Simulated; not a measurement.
# CdBr2 (model cell, started as rutile): from the cell to its phonons, part 2 of 2

Aim: the phonons of CdBr2 (model cell, started as rutile) at a cell relaxed beforehand at this level. After the zone centre comes a 1×1×2 q mesh on a 4×4×6 k mesh.

DFT PBE, scalar-relativistic, plane waves, PAW.

So far. Step 2 (Linear response at the zone centre): Before it was imposed, the acoustic sum rule was missed by 1.2e-4 eV/Å² and the charge sum rule by 0.0054 e. Small misses are needed for a sound result but don't prove that mesh and cutoff are converged. The lowest optical mode is slightly imaginary, 9.6i cm⁻¹, too near zero to call.

The structure was built from a prototype and need not be the compound's stable phase.

## (3) Phonons on a q mesh

The mesh has a single point along some directions, so zone-edge points there are not solved. Linear response on a 1×1×2 q mesh gives force constants as far as a supercell of that size would, and the tensors from the zone-centre run are typed in so that the long-range dipole term is interpolated apart.

input.yaml

```yaml
crystal:
  lattice:
    - [6.827804342, 0.0, 0.0]
    - [0.0, 6.827804342, 0.0]
    - [0.0, 0.0, 4.0815411537]
  atoms:
    - { symbol: Cd, position: [0.0, 0.0, 0.0] }
    - { symbol: Cd, position: [0.5, 0.5, 0.5] }
    - { symbol: Br, position: [0.3085301342, 0.3085301342, 0.0] }
    - { symbol: Br, position: [0.6914698658, 0.6914698658, 0.0] }
    - { symbol: Br, position: [0.8085301342, 0.1914698658, 0.5] }
    - { symbol: Br, position: [0.1914698658, 0.8085301342, 0.5] }
kpoints:
  mp_grid: { grid: [4, 4, 6] }
hamiltonian:
  xc: pbe
scf:
  occupations: { method: fixed }
output:
  eigenvalues: true
phonons:
  method: dfpt
  qmesh: [1, 1, 2]
  temperatures: { t_max: 1000, t_step: 50 }
  qpath:
    path:
      - [[0.0, 0.0, 0.0], [0.0, 0.5, 0.0], [0.5, 0.5, 0.0], [0.0, 0.0, 0.0], [0.0, 0.0, 0.5], [0.0, 0.5, 0.5], [0.5, 0.5, 0.5], [0.0, 0.0, 0.5]]
      - [[0.0, 0.5, 0.0], [0.0, 0.5, 0.5]]
      - [[0.5, 0.5, 0.0], [0.5, 0.5, 0.5]]
    npoints: 10
  non_analytic_term:
    high_frequency_dielectric_tensor: [[4.3635, 0.0, 0.0], [0.0, 4.3635, 0.0], [0.0, 0.0, 4.6637]]
    born_effective_charges:
      - { species: Cd, tensor: [[2.5968, 0.3967, 0.0], [0.3967, 2.5968, 0.0], [0.0, 0.0, 2.9211]] }
      - { species: Cd, tensor: [[2.5968, -0.3967, 0.0], [-0.3967, 2.5968, 0.0], [0.0, 0.0, 2.9211]] }
      - { species: Br, tensor: [[-1.2984, -0.7176, 0.0], [-0.7176, -1.2984, 0.0], [0.0, 0.0, -1.4606]] }
      - { species: Br, tensor: [[-1.2984, -0.7176, 0.0], [-0.7176, -1.2984, 0.0], [0.0, 0.0, -1.4606]] }
      - { species: Br, tensor: [[-1.2984, 0.7176, 0.0], [0.7176, -1.2984, 0.0], [0.0, 0.0, -1.4606]] }
      - { species: Br, tensor: [[-1.2984, 0.7176, 0.0], [0.7176, -1.2984, 0.0], [0.0, 0.0, -1.4606]] }
    source: "zone-centre run at this cell"
```

Command:

```sh
$ dft run input.yaml --threads 8 --pin off --max-ram 14336MiB --backend cpu --events-out ev --progress --plain --runs-dir out
```

Numbers of over 12 decimals in the logs are rounded to 6 here.

The log of the run:

```text
Warning: phonons: the dynamical matrix that this run interpolates holds no multipole term above the dipole-dipole one, and a site of this crystal is no centre of inversion, so its interpolated transverse optical and acoustic branches and sound speeds can stay off near Gamma, and the density of states and the thermodynamics with them. What a run solves at a wave vector of phonons.qpoints, Gamma apart, where the deck admits one, is free of this, and under fd what a larger phonons.supercell samples
[...]
Crystal: 6 atoms, lattice volume = 190.277 Å³
Basis set: ecut = 420 eV, 3753 PW (Γ), exchange–correlation on 96×96×60 points (8 copies of the dense FFT grid, shifted against one another)
Bands: 41, of which v1, the nominal top of the filled ones, is band 34 counted from 1 (33 counted from 0)
Symmetry: 16 space group operations
k-points: 24 of 96
[...]
SCF iter   1: F=—  HF=-27646.597911 eV  |F-HF|=—  |Δ(HF+E_count)|=         —  Δρ=5.86e-4  dr2=5.00e-4  ethr=1.77e-3  ⟨swp⟩=5.6  Hψ=3457  notcnv=0  defer=117
[...]
SCF iter  10: F=-27646.599972 eV  HF=-27646.599972 eV  |F-HF|=7.28e-12  |Δ(HF+E_count)|=    0.00e0  Δρ=1.57e-8  dr2=8.85e-13  ethr=1.00e-12  ⟨swp⟩=14.3  Hψ=6801  notcnv=0
SCF 1 converged in 10 iterations: F = -27646.599972 eV  dr2 = 8.85e-13
[...]
NSCF: frozen V_eff on 24 k-points
[...]
DFPT response loops at q = (0, 0, 0) (fractional): preconditioner auto → Resta (q_TF=auto, 2.298 Å⁻¹)  ε∞=6.2 (no band partly filled); β = 1.00, the filter's whole step (`scf.mixing.beta` (0.50) is not read by the response loops at its default; to damp them type it under 1.00, their step now; it binds the ground state too); Broyden in place of MSR1
[...]
SCF converged after 10 iterations
Free energy (F): -27646.599972 eV
[...]
Internal energy: -27646.599972 eV  (E = F + TS)
E sigma→0 (E₀):  -27646.599972 eV
Fermi energy:    3.305570 eV
[...]
--- Band table (eV; the first three rows and the last of 24) ---
  k-point 0: bands = [... 30 lower, 2.9470, 3.0419, 3.0419, 3.3056, 4.8645, 7.9524, 8.8285, 8.8285, ... 3 higher]
  k-point 1: bands = [... 30 lower, 2.3901, 3.0341, 3.0341, 3.2004, 5.6354, 8.2468, 9.5881, 9.5894, ... 3 higher]
  k-point 2: bands = [... 30 lower, 2.0630, 2.8802, 2.8802, 2.9004, 6.4216, 7.8868, 9.8455, 10.4614, ... 3 higher]
  k-point 23: bands = [... 30 lower, 2.7498, 2.7498, 2.7536, 2.7536, 6.4171, 6.4171, 9.8231, 9.8231, ... 3 higher]
--- Phonons (Γ-DFPT): 4 representative perturbations + reference (Σ response iterations 12) ---
  ASR residual: 6.709e-5 → 0.000e0 eV/Å²; symmetrization residual: 3.943e-6 eV/Å²
  ASR residual per site (eV/Å²): 6.71e-5 6.71e-5 2.12e-5 2.12e-5 2.12e-5 2.12e-5
[...]
--- Phonons (arbitrary-q DFPT): 2 irreducible q on the 1×1×2 mesh ---
  q = [0.0000, 0.0000, 0.0000] (star 1, of the zone-centre solve; hermiticity 1.96e-6, symmetrization 3.27e-12): -9.55 -0.00 0.00 0.00 23.51 23.51 41.41 57.92 71.60 71.60 77.72 77.72 123.26 131.98 139.92 148.76 148.76 160.44
  q = [0.0000, 0.0000, -0.5000] (star 1, 4 solved perturbations in 136 linear systems a pass and spin channel, the states on 40 of 96 k-point pairs; hermiticity 1.72e-6, symmetrization 9.42e-12): 33.58 33.58 34.35 34.35 36.97 36.97 47.36 47.36 93.49 93.49 103.55 103.55 129.66 129.66 141.71 141.71 165.68 165.68
  sum rule: each row above includes the acoustic sum rule's correction from the zone centre's row sums; it moved no ω² by more than (0.43 cm⁻¹)²
  mesh force constants: q→R imaginary residual 0.00e0; ASR residual 6.709e-5 → 0.000e0 eV/Å²; symmetrization residual 2.665e-15 eV/Å²
  interpolated dispersion: 94 rows × 18 modes
  density of states and harmonic sums: on the 9×9×16 q-mesh, interpolated from the force constants of a 1×1×2 supercell (with the dipole–dipole term of supplied tensors)
  largest difference from the sums on the solved wave vectors: F 4.78e-1 eV, S 6.43e-4 and C_V 1.65e-4 eV/K
  zero-point energy: 0.094674 eV/cell   skipped modes (ω ≤ 0): 25, of them read as no rigid motion or as one in doubt: 22 (7.639e-2 modes/cell left out, lowest -16.18 cm⁻¹)   left out of the sums: 4.37e-3 of the cell's modes: C_V's classical limit lies that fraction below 3 k_B per atom; for a crystal, a wire or a layer, F and S can be off by more, and a phonons.interpolated_qmesh denser along its periods is the remedy for the sampling
```

The job ended after 29 s (8 threads of Arm Neoverse V2, shared host; peak memory 1.4 GiB; 3.6 min of CPU time).

Numbers from this step:

| Quantity | Value |
| --- | --- |
| sum-rule residual before enforcement | 6.71e-5 eV/Å² |
| lowest mode on the q mesh (acoustic modes at Γ apart) | -9.55 cm⁻¹ |
| highest frequency at a solved wavevector (no LO-TO term at Γ) | 165.7 cm⁻¹ |

Frequencies (cm⁻¹) solved at each irreducible wavevector; negative means imaginary. Frequencies by wavevector, by row:

```csv
q in reciprocal lattice units,star,mode 1,mode 2,mode 3,mode 4,mode 16,mode 17,mode 18
0 0 0,1,-9.6,0,0,0,148.8,148.8,160.4
0 0 -0.5,1,33.6,33.6,34.4,34.4,141.7,165.7,165.7
```

Symmetry leaves 2 wavevectors to solve. The lowest mode among them, the acoustic zeros apart, lies at Γ and is slightly imaginary, 9.6i cm⁻¹, too near zero to call.

## (4) What came out

* space group (within 0.01 Å): P4_2/mnm
* volume per atom: 31.7 Å³
* gap on the k-mesh: 1.56 eV
* highest optical mode at the zone centre (no LO-TO term): 160 cm⁻¹
* top of the zone-centre spectrum with the field: 178 cm⁻¹
* lowest optical zone-centre mode: -9.6 cm⁻¹
* mean high-frequency dielectric constant: 4.46
* largest Born charge (third of the trace): 2.70 e
* lowest mode on the q mesh (acoustic modes at Γ apart): -9.6 cm⁻¹
* imaginary modes on the 1×1×2 q mesh: one or more, weakly

**Reading.** No mode is clearly imaginary at the 2 irreducible wavevectors solved, but the lowest, 9.6i cm⁻¹, is too near zero to call. Without the field, the optical modes at Γ span -10 to 160 cm⁻¹ (negative means imaginary). The highest mode in this list at Γ, 160.4 cm⁻¹, is mostly motion of Br (100 % of the kinetic energy). With the macroscopic field of the longitudinal modes the top of the zone-centre spectrum lies at 178 cm⁻¹, against 160 cm⁻¹ without it. Among the real modes, the strongest infrared line is at 132 cm⁻¹. Averaged over orientations, the strongest Raman line at 532 nm and 300 K is at 123 cm⁻¹. The tensors are the static, non-resonant ones, while 532 nm light (2.33 eV) lies above the computed gap. With the field response the log warns that the k mesh is coarse for the force constants too, so the frequencies may not be converged. The q mesh is too sparse to interpolate, so only the solved wavevectors are given. The program warns that the interpolation holds no quadrupole term, so branches close to Γ can be off in this crystal. An optical mode within 15 cm⁻¹ of zero is at the mercy of small errors in the force constants, and even its sign is uncertain. The starting cell was built on a prototype and not taken from a measurement, so the phase need not exist. These are harmonic frequencies at zero temperature: anharmonic shifts, linewidths and thermal expansion are left out.

[Logs are printed without paths, hosts, clocks, repeated set-up lines and the standing remarks that a program may print on its own settings, such as how far it seeks lower states.]

[Hosts, paths, dates, database ids (printed as entryN), source tags and the programs' standing remarks are cut or masked in the printed files.]
